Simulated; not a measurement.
# N_i (4-fold void) in AlN (F-43m), charge 0

How does the lattice of AlN (F-43m) respond to N_i (4-fold void) at charge 0, and which states lie at the filling edge? The model is a cell of 54 host atoms with 1 N put in.

Method: plane-wave PAW DFT, r2SCAN, HSE06 and PBE0; relaxation and single points of a defect supercell.

## (1) The starting structure

The cell holds 55 atoms: 27 Al and 28 N. Cell: a = 9.269 Å, b = 9.269 Å, c = 9.269 Å, α = 60.0°, β = 60.0°, γ = 60.0°. It derives from AlN (space group F-43m). Nearest the centre at fractional (0.250, 0.917, 0.250): N55 at 0.00 Å, Al21 at 1.89 Å, Al19 at 1.89 Å, Al3 at 1.89 Å, Al33 at 1.89 Å, N20 at 2.18 Å, N4 at 2.18 Å, N2 at 2.18 Å.

As a file:

```xyz
55
Lattice="0.0000 6.5542 6.5542 6.5542 0.0000 6.5542 6.5542 6.5542 0.0000" Properties=species:S:1:pos:R:3 pbc="T T T"
Al    0.0000    0.0000    0.0000
N     1.0924    1.0924    1.0924
Al    2.1847    2.1847    0.0000
N     3.2771    3.2771    1.0924
Al    4.3695    4.3695    0.0000
N     5.4618    5.4618    1.0924
Al    2.1847    0.0000    2.1847
N     3.2771    1.0924    3.2771
Al    4.3695    2.1847    2.1847
N     5.4618    3.2771    3.2771
Al    6.5542    4.3695    2.1847
N     7.6466    5.4618    3.2771
Al    4.3695    0.0000    4.3695
N     5.4618    1.0924    5.4618
Al    6.5542    2.1847    4.3695
N     7.6466    3.2771    5.4618
Al    8.7389    4.3695    4.3695
N     9.8313    5.4618    5.4618
Al    0.0000    2.1847    2.1847
N     1.0924    3.2771    3.2771
Al    2.1847    4.3695    2.1847
N     3.2771    5.4618    3.2771
Al    4.3695    6.5542    2.1847
N     5.4618    7.6466    3.2771
Al    2.1847    2.1847    4.3695
N     3.2771    3.2771    5.4618
Al    4.3695    4.3695    4.3695
N     5.4618    5.4618    5.4618
Al    6.5542    6.5542    4.3695
N     7.6466    7.6466    5.4618
Al    4.3695    2.1847    6.5542
N     5.4618    3.2771    7.6466
Al    6.5542    4.3695    6.5542
N     7.6466    5.4618    7.6466
Al    8.7389    6.5542    6.5542
N     9.8313    7.6466    7.6466
Al    0.0000    4.3695    4.3695
N     1.0924    5.4618    5.4618
Al    2.1847    6.5542    4.3695
N     3.2771    7.6466    5.4618
Al    4.3695    8.7389    4.3695
N     5.4618    9.8313    5.4618
Al    2.1847    4.3695    6.5542
N     3.2771    5.4618    7.6466
Al    4.3695    6.5542    6.5542
N     5.4618    7.6466    7.6466
Al    6.5542    8.7389    6.5542
N     7.6466    9.8313    7.6466
Al    4.3695    4.3695    8.7389
N     5.4618    5.4618    9.8313
Al    6.5542    6.5542    8.7389
N     7.6466    7.6466    9.8313
Al    8.7389    8.7389    8.7389
N     9.8313    9.8313    9.8313
N     7.6466    3.2771    7.6466
```

Screening for the image-charge correction: ε∞ = 4.64, ε0 = 8.51, computed on the host (DFPT, PBEsol, on the r2SCAN cell), and a cell off the functional's own equilibrium shifts the ionic part.

The cell's shortest repeat is 9.3 Å.

The total moment is held at 1 μB.

## (2) Relaxation, r2SCAN

Each atom starts 0.05 Å or so off its site in a random direction: a symmetric start keeps its symmetry, and would miss off-centre moves and Jahn–Teller distortions. Forces are taken at one point at (¼, ¼, ¼). The electron count is odd, so at least one spin is unpaired; this run locks the moment at 1 μB.

Contents of q0_M1.relax/input.yaml:

```yaml
crystal:
  lattice:
    - [0.0, 2.18472995, 2.18472995]
    - [2.18472995, 0.0, 2.18472995]
    - [2.18472995, 2.18472995, 0.0]
  atoms:
    - { symbol: Al, position: [0.0, 0.0, 0.0] }
    - { symbol: "N", position: [0.25, 0.25, 0.25] }
  supercell: [3, 3, 3]
  defects: [{ interstitial: { symbol: "N", position: [0.25, 0.916667, 0.25] } }]
basis:
  ecutwfc: 500
  xc_grid: 2
hamiltonian:
  xc: r2scan
  pseudopotentials: { kind: paw, paw: { folder: soft_1 } }
kpoints:
  mp_grid: { grid: [1, 1, 1], shift: [0.25, 0.25, 0.25] }
magnetization:
  spin_polarized: true
  initial_magnetization: 1
  spin_locking: { lock_magnetization: hard }
scf:
  occupations: { method: fixed }
  max_iter: 60
output:
  forces: true
  charged_corrections:
    epsilon: 4.64
    static_epsilon: 8.51
    defect_position: [0.25, 0.916667, 0.25]
relax:
  f_tol: 0.02
  max_steps: 60
  random_displacement: { amplitude: 0.05, seed: 5406 }
checkpoint:
  write: "../q0_M1.relax.run"
  compress: false
  write_wavefunctions: true
  write_every: 100000
```

On the command line:

```
> dft run input.yaml --threads 8 --pin off --max-ram 18841MiB --backend cpu --events-out ev --progress --plain --runs-dir out
```

Numbers of over 12 decimals in the logs are rounded to 6 here.

Output:

```text
[... repeated set-up lines and file paths are left out, and long positions are rounded to six places ...]
Warning: This run holds its total moment fixed (magnetization.spin_locking.lock_magnetization: hard) and mixes its density by anderson or broyden (scf.mixing.algorithm, typed or taken by auto). [...]
Engine: dft, aarch64-unknown-linux-gnu
Pseudopotentials: kind: paw
Pseudopotential: Al, paw, valence charge 3, recommended cutoff 500 eV (meta_gga), soft_1/Al.paw
Pseudopotential: N, paw, valence charge 5, recommended cutoff 500 eV (meta_gga), soft_1/N.paw
Functional definition: r2SCAN
  parameter k0 = 0.174
  parameter k1 = 0.065
  parameter a1 = 4.9479
  exchange = r2scan_x(k0 = k0, k1 = k1, a1 = a1)
  correlation = r2scan_c
Crystal: 55 atoms, lattice volume = 563.102 Å³
Basis set: ecut = 500 eV, 14331 PW (Γ), exchange–correlation on 144×144×144 points (8 copies of the dense FFT grid, shifted against one another)
Bands: 166, of which v1, the nominal top of the filled ones, is band 111 counted from 1 (110 counted from 0)
Symmetry: 1 space group operations
k-points: 1
Non-local potential: Al, projectors of the file, l = 0: 2, l = 1: 2, l = 2: 1
Non-local potential: N, projectors of the file, l = 0: 2, l = 1: 2, l = 2: 1
PAW form: soft (Blöchl's): semilocal exchange-correlation on the pseudo side does not see the compensation charge
PAW frozen core: Al, regenerated for the run's functional (the file was generated under x = pbe(κ = 0.804, μ = 0.219515), c = pbe(β = 0.066725))
PAW frozen core: N, regenerated for the run's functional (the file was generated under x = pbe(κ = 0.804, μ = 0.219515), c = pbe(β = 0.066725))
PAW one-centre angular grid: Al, 302 points (default); XC on 160 Gauss nodes
PAW one-centre angular grid: N, 302 points (default); XC on 160 Gauss nodes
Initial density: superposition of atomic densities (chi_scale 0.1, normalization cell, long waves kept (reshape's long-wave potential 0.17 eV rms))
Starting moments: Σ|m| = 1 μB on 55 of 55 sites
Initial wavefunctions: pseudopotential atomic-orbital guess
Functional: x = r2scan, c = r2scan; τ floored in thin density (d = 2e-4 eV/Å³)
SCF iter   1: F=—  HF=-25467.423202 eV  |F-HF|=—  |Δ(HF+E_count)|=         —  Δρ=6.92e-2 (↑6.92e-2 ↓6.91e-2)  dr2=1.29e2  dr2_τ=3.78e0  dr2_m=3.74e-1  M=1.000 μB ∫|m|=1.011 μB  β_m=1.20  ethr=3.10e-3  ⟨swp⟩=5.0  Hψ=1078  notcnv=0  defer=106
preconditioner: auto → Resta (q_TF=auto, 2.334 Å⁻¹)  ε∞=3.3  [insulator: Δε(μ)=0.023 eV  Ē_g=15.283 eV  n_scr=112 (ndim 8)  ℏωp=23.3 eV  f_vac=0.000  ε∞_Penn≈3.3]
spin=Collinear: Resta preconditioning applied to the charge; magnetization (m = ρ↑ − ρ↓) channel mixes plain (no charge-response kernel on spin).
SCF iter   2: F=—  HF=-25442.708537 eV  |F-HF|=—  |Δ(HF+E_count)|=    2.47e1  Δρ=3.69e-2 (↑3.69e-2 ↓3.60e-2)  dr2=3.57e1  dr2_τ=3.13e-1  dr2_m=1.02e-1  M=1.000 μB ∫|m|=1.621 μB  β_m=1.20  ethr=3.10e-3  ⟨swp⟩=3.0  Hψ=580  notcnv=0  defer=107  κ⁻¹=1.0e0(r=1)
SCF iter   3: F=—  HF=-25439.173521 eV  |F-HF|=—  |Δ(HF+E_count)|=    3.54e0  Δρ=1.92e-2 (↑1.90e-2 ↓1.92e-2)  dr2=5.35e0  dr2_τ=9.75e-2  dr2_m=3.62e-2  M=1.000 μB ∫|m|=2.454 μB  β_m=1.20  ethr=3.10e-3  ⟨swp⟩=3.0  Hψ=522  notcnv=0  defer=105  κ⁻¹=1.4e-1(r=2)
SCF iter   4: F=—  HF=-25439.666114 eV  |F-HF|=—  |Δ(HF+E_count)|=   4.93e-1  Δρ=1.37e-2 (↑1.34e-2 ↓1.37e-2)  dr2=2.15e0  dr2_τ=3.20e-2  dr2_m=4.14e-3  M=1.000 μB ∫|m|=2.585 μB  β_m=1.20  ethr=2.42e-3  ⟨swp⟩=2.0  Hψ=488  notcnv=0  defer=107  κ⁻¹=1.2e-2(r=3)
SCF iter   5: F=—  HF=-25440.029160 eV  |F-HF|=—  |Δ(HF+E_count)|=   3.63e-1  Δρ=5.20e-3 (↑5.20e-3 ↓5.20e-3)  dr2=3.05e-1  dr2_τ=6.50e-3  dr2_m=3.94e-3  M=1.000 μB ∫|m|=2.613 μB  β_m=1.20  ethr=9.72e-4  ⟨swp⟩=2.0  Hψ=515  notcnv=0  defer=107  κ⁻¹=3.4e-3(r=4)
SCF iter   6: F=—  HF=-25440.089373 eV  |F-HF|=—  |Δ(HF+E_count)|=   6.02e-2  Δρ=1.41e-3 (↑1.41e-3 ↓1.27e-3)  dr2=2.90e-2  dr2_τ=4.24e-4  dr2_m=5.31e-4  M=1.000 μB ∫|m|=2.621 μB  β_m=1.20  ethr=1.38e-4  ⟨swp⟩=2.0  Hψ=457  notcnv=0  defer=107  κ⁻¹=4.9e-4(r=5)
SCF iter   7: F=—  HF=-25440.097909 eV  |F-HF|=—  |Δ(HF+E_count)|=   8.54e-3  Δρ=7.83e-4 (↑7.83e-4 ↓6.36e-4)  dr2=5.10e-3  dr2_τ=1.12e-4  dr2_m=2.80e-4  M=1.000 μB ∫|m|=2.617 μB  β_m=1.20  ethr=1.31e-5  ⟨swp⟩=3.0  Hψ=460  notcnv=0  defer=107  κ⁻¹=7.8e-5(r=6)
SCF iter   8: F=—  HF=-25440.102767 eV  |F-HF|=—  |Δ(HF+E_count)|=   4.86e-3  Δρ=5.34e-4 (↑5.34e-4 ↓3.98e-4)  dr2=2.07e-3  dr2_τ=3.75e-5  dr2_m=1.88e-4  M=1.000 μB ∫|m|=2.618 μB  β_m=1.20  ethr=2.31e-6  ⟨swp⟩=2.0  Hψ=507  notcnv=0  defer=107  κ⁻¹=8.5e-6(r=7)
SCF iter   9: F=—  HF=-25440.107625 eV  |F-HF|=—  |Δ(HF+E_count)|=   4.86e-3  Δρ=1.94e-4 (↑1.94e-4 ↓1.67e-4)  dr2=2.70e-4  dr2_τ=4.92e-6  dr2_m=9.56e-5  M=1.000 μB ∫|m|=2.620 μB  β_m=1.20  ethr=9.39e-7  ⟨swp⟩=3.0  Hψ=510  notcnv=0  defer=107  κ⁻¹=1.9e-6(r=8)
SCF iter  10: F=—  HF=-25440.108893 eV  |F-HF|=—  |Δ(HF+E_count)|=   1.27e-3  Δρ=1.21e-4 (↑1.21e-4 ↓1.13e-4)  dr2=8.00e-5  dr2_τ=1.50e-6  dr2_m=5.11e-5  M=1.000 μB ∫|m|=2.622 μB  β_m=1.20  ethr=1.22e-7  ⟨swp⟩=3.0  Hψ=458  notcnv=0  defer=107  κ⁻¹=2.3e-6(r=8)
SCF iter  11: F=—  HF=-25440.109679 eV  |F-HF|=—  |Δ(HF+E_count)|=   7.87e-4  Δρ=7.78e-5 (↑7.78e-5 ↓7.54e-5)  dr2=1.94e-5  dr2_τ=7.09e-7  dr2_m=2.26e-5  M=1.000 μB ∫|m|=2.622 μB  β_m=1.20  ethr=3.62e-8  ⟨swp⟩=3.0  Hψ=621  notcnv=0  defer=107  κ⁻¹=2.1e-6(r=8)
SCF iter  12: F=—  HF=-25440.110046 eV  |F-HF|=—  |Δ(HF+E_count)|=   3.67e-4  Δρ=5.61e-5 (↑5.61e-5 ↓5.09e-5)  dr2=7.26e-6  dr2_τ=3.53e-7  dr2_m=1.14e-5  M=1.000 μB ∫|m|=2.622 μB  β_m=1.20  ethr=4.52e-9  ⟨swp⟩=4.5  Hψ=1007  notcnv=0  κ⁻¹=2.1e-6(r=8)
SCF iter  13: F=—  HF=-25440.110361 eV  |F-HF|=—  |Δ(HF+E_count)|=   3.15e-4  Δρ=2.89e-5 (↑2.89e-5 ↓2.04e-5)  dr2=2.80e-6  dr2_τ=6.75e-8  dr2_m=2.30e-6  M=1.000 μB ∫|m|=2.622 μB  β_m=1.20  ethr=3.28e-9  ⟨swp⟩=5.0  Hψ=1008  notcnv=0  κ⁻¹=4.9e-6(r=8)
SCF iter  14: F=—  HF=-25440.110425 eV  |F-HF|=—  |Δ(HF+E_count)|=   6.44e-5  Δρ=1.74e-5 (↑1.74e-5 ↓1.23e-5)  dr2=1.31e-6  dr2_τ=2.58e-8  dr2_m=7.40e-7  M=1.000 μB ∫|m|=2.622 μB  β_m=1.20  ethr=1.27e-9  ⟨swp⟩=4.0  Hψ=950  notcnv=0  κ⁻¹=2.5e-5(r=8)
SCF iter  15: F=-25440.110453 eV  HF=-25440.110451 eV  |F-HF|=1.50e-6  |Δ(HF+E_count)|=   2.58e-5  Δρ=7.47e-6 (↑7.47e-6 ↓5.30e-6)  dr2=3.18e-7  dr2_τ=6.75e-9  dr2_m=9.87e-8  M=1.000 μB ∫|m|=2.622 μB  ethr=5.91e-10  ⟨swp⟩=4.0  Hψ=948  notcnv=0
SCF 1 converged in 15 iterations: F = -25440.110453 eV  dr2 = 3.18e-7
  greatest PAW one-centre occupation: 0.873 electrons in one spin orbital (limit 2), on the N atom at site 54 (counted from 0), in its partial waves of l = 0
[...]
relax step   5: F+E_penalty+E_count = -25442.60393573 eV  Δ(F+E_penalty+E_count) = -4.056e-4 eV  max|allowed force component| = 1.112e-1 eV/Å  Δτ_max = 0.0475 Å  (9 SCF iters, dr2 threshold 9.65e-7 eV, accepted)
relax step   6: F+E_penalty+E_count = -25442.60764010 eV  Δ(F+E_penalty+E_count) = -3.704e-3 eV  max|allowed force component| = 3.728e-2 eV/Å  Δτ_max = 0.0135 Å  (5 SCF iters, dr2 threshold 9.73e-6 eV, accepted)
relax step   7: F+E_penalty+E_count = -25442.60844126 eV  Δ(F+E_penalty+E_count) = -8.012e-4 eV  max|allowed force component| = 2.165e-2 eV/Å  Δτ_max = 0.0087 Å  (8 SCF iters, accepted)
SCF iter   1: F=—  HF=-25442.606438 eV  |F-HF|=—  |Δ(HF+E_count)|=         —  Δρ=6.18e-4 (↑4.69e-4 ↓6.18e-4)  dr2=2.58e-3  dr2_τ=9.82e-4  dr2_m=1.02e-3  M=1.000 μB ∫|m|=2.649 μB  β_m=1.20  ethr=9.57e-6  ⟨swp⟩=5.0  Hψ=663  notcnv=0  defer=106
SCF iter   2: F=—  HF=-25442.609107 eV  |F-HF|=—  |Δ(HF+E_count)|=   2.67e-3  Δρ=2.32e-4 (↑2.05e-4 ↓2.32e-4)  dr2=9.02e-4  dr2_τ=7.60e-6  dr2_m=1.73e-5  M=1.000 μB ∫|m|=2.648 μB  β_m=1.20  ethr=1.17e-6  ⟨swp⟩=2.0  Hψ=572  notcnv=0  defer=106  κ⁻¹=1.0e0(r=1)
SCF iter   3: F=—  HF=-25442.609036 eV  |F-HF|=—  |Δ(HF+E_count)|=   7.15e-5  Δρ=1.36e-4 (↑1.36e-4 ↓1.30e-4)  dr2=2.49e-4  dr2_τ=2.54e-6  dr2_m=1.85e-6  M=1.000 μB ∫|m|=2.648 μB  β_m=1.20  ethr=4.08e-7  ⟨swp⟩=2.0  Hψ=454  notcnv=0  defer=100  κ⁻¹=1.0e-1(r=2)
SCF iter   4: F=—  HF=-25442.609066 eV  |F-HF|=—  |Δ(HF+E_count)|=   2.99e-5  Δρ=7.63e-5 (↑7.33e-5 ↓7.63e-5)  dr2=7.11e-5  dr2_τ=6.16e-7  dr2_m=5.25e-7  M=1.000 μB ∫|m|=2.648 μB  β_m=1.20  ethr=1.13e-7  ⟨swp⟩=2.0  Hψ=344  notcnv=0  defer=100  κ⁻¹=9.9e-3(r=3)
SCF iter   5: F=—  HF=-25442.608843 eV  |F-HF|=—  |Δ(HF+E_count)|=   2.23e-4  Δρ=2.66e-5 (↑2.53e-5 ↓2.66e-5)  dr2=8.93e-6  dr2_τ=1.39e-7  dr2_m=3.87e-7  M=1.000 μB ∫|m|=2.649 μB  β_m=1.20  ethr=3.22e-8  ⟨swp⟩=2.0  Hψ=453  notcnv=0  defer=100  κ⁻¹=3.2e-3(r=4)
SCF iter   6: F=—  HF=-25442.608845 eV  |F-HF|=—  |Δ(HF+E_count)|=   2.16e-6  Δρ=1.16e-5 (↑1.11e-5 ↓1.16e-5)  dr2=1.49e-6  dr2_τ=2.29e-8  dr2_m=6.92e-8  M=1.000 μB ∫|m|=2.649 μB  β_m=1.20  ethr=4.04e-9  ⟨swp⟩=2.0  Hψ=453  notcnv=0  defer=100  κ⁻¹=3.4e-4(r=5)
SCF iter   7: F=—  HF=-25442.608845 eV  |F-HF|=—  |Δ(HF+E_count)|=   6.07e-7  Δρ=7.15e-6 (↑7.15e-6 ↓6.55e-6)  dr2=4.85e-7  dr2_τ=7.06e-9  dr2_m=6.04e-9  M=1.000 μB ∫|m|=2.649 μB  β_m=1.20  ethr=6.73e-10  ⟨swp⟩=2.0  Hψ=453  notcnv=0  defer=100  κ⁻¹=7.1e-5(r=6)
SCF iter   8: F=—  HF=-25442.608846 eV  |F-HF|=—  |Δ(HF+E_count)|=   2.71e-7  Δρ=2.73e-6 (↑2.73e-6 ↓2.72e-6)  dr2=8.05e-8  dr2_τ=1.39e-9  dr2_m=3.75e-9  M=1.000 μB ∫|m|=2.649 μB  β_m=1.20  ethr=4.52e-11  ⟨swp⟩=2.0  Hψ=1013  notcnv=0  κ⁻¹=1.6e-5(r=7)
SCF iter   9: F=-25442.608846 eV  HF=-25442.608846 eV  |F-HF|=1.07e-8  |Δ(HF+E_count)|=   5.48e-8  Δρ=9.13e-7 (↑8.91e-7 ↓9.13e-7)  dr2=8.25e-9  dr2_τ=1.72e-10  dr2_m=5.87e-10  M=1.000 μB ∫|m|=2.649 μB  ethr=3.64e-11  ⟨swp⟩=3.0  Hψ=782  notcnv=0
SCF 8 converged in 9 iterations: F = -25442.608846 eV  dr2 = 8.25e-9
relax step   8: F+E_penalty+E_count = -25442.60884576 eV  Δ(F+E_penalty+E_count) = -4.045e-4 eV  max|allowed force component| = 1.100e-2 eV/Å  Δτ_max = 0.0115 Å  (9 SCF iters, accepted)
NSCF: frozen V_eff on 1 k-points
the band table was solved once a step of the walk had ended and its energy, with any forces and stress, was formed, with the checks that follow a solve (1947 applications of the Hamiltonian). They found nothing against the state; [...]
iter 1 solved again at ethr=3.73e-12 eV; its pass at ethr=3.10e-3 eV (dr2=8.24e-9 eV) is discarded
SCF iter   1: F=—  HF=-25442.608846 eV  |F-HF|=—  |Δ(HF+E_count)|=         —  Δρ=9.12e-7 (↑8.90e-7 ↓9.12e-7)  dr2=8.25e-9  dr2_τ=1.72e-10  dr2_m=5.87e-10  M=1.000 μB ∫|m|=2.649 μB  β_m=1.20  ethr=3.73e-12  ⟨swp⟩=1.0  Hψ=922  notcnv=0
SCF iter   2: F=-25442.608846 eV  HF=-25442.608846 eV  |F-HF|=6.93e-9  |Δ(HF+E_count)|=   5.46e-9  Δρ=6.72e-7 (↑6.66e-7 ↓6.72e-7)  dr2=4.99e-9  dr2_τ=5.76e-11  dr2_m=1.86e-10  M=1.000 μB ∫|m|=2.649 μB  ethr=3.73e-12  ⟨swp⟩=2.0  Hψ=561  notcnv=0
SCF 9 converged in 2 iterations: F = -25442.608846 eV  dr2 = 4.99e-9
NSCF: frozen V_eff on 1 k-points
the band table was solved once a step of the walk had ended and its energy, with any forces and stress, was formed, with the checks that follow a solve (1311 applications of the Hamiltonian). They found nothing against the state; [...]
SCF converged after 2 iterations
Stability not checked: this state was not tested for a lower state beside it, because the mixer in use, unlike msr1, does not test its closes by its own steps (another_mixer; see scf.mixing.algorithm and scf.lower_state_search)
Magnetization: 1.0000 μB (111.0000 up, 110.0000 down)
Absolute magnetization: 2.6653 μB (∫|ρ↑−ρ↓|, with the PAW one-centre terms)
Spin contamination: 0.9659 ħ² per cell (⟨S²⟩ above its minimum at these occupations)
Per-site moments (μB) at R_I (Å): [(-0.00181835, 0.767448), (-0.188136, 0.764312), (0.00121358, 0.778440), [... 52 left out ...]
Free energy (F): -25442.608846 eV
Harris-Foulkes:  -25442.608846 eV  (|F-HF|=6.93e-9)
Internal energy: -25442.608846 eV  (E = F + TS)
E sigma→0 (E₀):  -25442.608846 eV
Fermi energy:    7.723558 (↑ 7.687861, ↓ 7.723558) eV
--- Per-component energies (eV) ---
  E_band       = 342.608948
  E_kinetic    = 4406.251914
  E_local      = -5890.365785  (includes V_loc(G=0)·N_el)
  E_nonlocal   = 1215.788697
  E_hartree    = 2195.825156
  E_xc         = -2660.675132
  E_vxc        = -3268.362978  (∫ρ·V_xc dr)
  E_paw        = -16465.867065  (= ΣΔE_a)
  E_vpaw       = -687.022548  (= ΣTr[D̂ρ^β])
  E_aug_tail   = -0.000130  (compensation charges beyond the density's cutoff)
  E_vtau       = 174.669416  (kinetic-family band-sum trace: ∫τ·v_τ [+ j·A + Jᵃ·Aᵃ] dr)
  E_ewald      = -8241.115768
  E_core_change = -2.450733  (= ΣΔE_core)
  E_smearing   = -0.000000  (= −TS)
  E_closure    = 0.000000  (closes the sum)
  Σ components = -25442.608846   (vs F -25442.608846, Δ=0.00e0)
--- Forces (eV/Å), atoms counted from 1 ---
  atom   1  Al    -0.00640281     0.00153215    -0.00455365
  atom   2  N     -0.00084847     0.01117183    -0.00008092
  atom   3  Al    -0.00336672    -0.00076270     0.00568681
  atom   4  N      0.00083503    -0.00071556     0.00269410
  [... 14 atoms left out ...]
  atom  19  Al     0.00572980     0.00065979    -0.00638462
  atom  20  N     -0.00020157    -0.00055350     0.00399192
  atom  21  Al     0.00345536    -0.00515358    -0.00024437
  [... 10 atoms left out ...]
  atom  32  N      0.00952512     0.00287815    -0.00076882
  atom  33  Al    -0.00074924    -0.00236647     0.00040683
  atom  34  N     -0.00279490    -0.00133778    -0.00172578
  [... 20 atoms left out ...]
  atom  55  N     -0.00231899     0.01027823     0.00332861
  max |Σ_I F_I| component: 2.07e-2 eV/Å
--- Band table (eV) ---
  k-point 0 ↑: bands = ["-9.6067", "-8.5508", "-7.9954", "-7.7307", [... 158 left out ...] "18.2185", "18.7930", "18.9808", "18.9819"]
  k-point 0 ↓: bands = ["-9.2455", "-8.4368", "-7.9601", "-7.7031", [... 158 left out ...] "18.2384", "18.8057", "18.9857", "18.9864"]
--- Relaxed structure (8 steps of the walk, 8 accepted, 0 SCFs on fresh bases) ---
  F+E_penalty+E_count = -25442.60884576 eV   max|allowed force component| = 1.100e-2 eV/Å
  atoms:
    - { symbol: Al, position: [-0.001268, -0.000403, -0.002454] }
    - { symbol: N, position: [0.074812, 0.092963, 0.073628] }
    - { symbol: Al, position: [-0.000487, -0.000533, 0.332834] }
    - { symbol: N, position: [0.074356, 0.092965, 0.425112] }
    [... 14 atoms left out ...]
    - { symbol: Al, position: [0.334025, -0.000568, -0.001571] }
    - { symbol: N, position: [0.426288, 0.092927, 0.073216] }
    - { symbol: Al, position: [0.335245, 0.000240, 0.333983] }
    [... 10 atoms left out ...]
    - { symbol: N, position: [0.425631, 0.741630, 0.074787] }
    - { symbol: Al, position: [0.333349, 0.667326, 0.332111] }
    - { symbol: N, position: [0.426287, 0.740460, 0.425072] }
    [... 20 atoms left out ...]
    - { symbol: N, position: [0.250278, 0.923250, 0.249368] }
```

The job ended after 82 s (8 threads of Arm Neoverse V1, shared host; peak memory 1.9 GiB).

Relaxation path:

| step | energy less that of the first step (eV) | largest force component (eV/Å) |
| --- | --- | --- |
| 1 | 0.0000 | 3.7286 |
| 2 | -1.7537 | 1.8192 |
| 3 | -2.4881 | 0.1401 |
| 4 | -2.4931 | 0.1243 |
| 5 | -2.4935 | 0.1112 |
| 6 | -2.4972 | 0.0373 |
| 7 | -2.4980 | 0.0217 |
| 8 | -2.4984 | 0.0110 |

The atoms that moved most (Å, from the sites as typed, ahead of the random displacement, the mean shift of all atoms taken out):

| atom | dx | dy | dz | length |
| --- | --- | --- | --- | --- |
| N4 | 0.121 | -0.003 | -0.001 | 0.121 |
| N20 | -0.001 | -0.002 | 0.120 | 0.120 |
| N34 | -0.005 | 0.119 | -0.005 | 0.119 |
| N2 | 0.002 | -0.119 | 0.002 | 0.119 |
| N16 | -0.002 | 0.003 | -0.109 | 0.109 |
| N32 | -0.109 | 0.004 | -0.002 | 0.109 |
| N55 | 0.041 | -0.001 | 0.039 | 0.057 |
| Al1 | -0.016 | -0.024 | -0.016 | 0.033 |

The largest force component ends at 0.0110 eV/Å, within the tolerance of 0.02 eV/Å. The energy fell by 2.50 eV, counted from the randomly displaced start.

Neighbours of N55 at the end:

| atom | distance (Å) |
| --- | --- |
| Al21 | 1.867 |
| Al3 | 1.899 |
| Al19 | 1.900 |
| Al33 | 1.937 |
| N4 | 2.265 |
| N20 | 2.266 |
| N2 | 2.303 |
| N34 | 2.306 |
| N16 | 2.333 |
| N32 | 2.335 |

(Part 1 of 3 ends here.)

[Logs are printed without paths, hosts, clocks, repeated set-up lines and the standing remarks that a program may print on its own settings, such as how far it seeks lower states.]

[Hosts, paths, dates, database ids (printed as entryN), source tags and the programs' standing remarks are cut or masked in the printed files.]

[A defect's name tells the site on which it was built; relaxed atoms can leave that site.]

[For some hosts the program warned that the k-mesh of the response run may be too coarse for force constants and the static dielectric constant; such warnings are not shown here.]
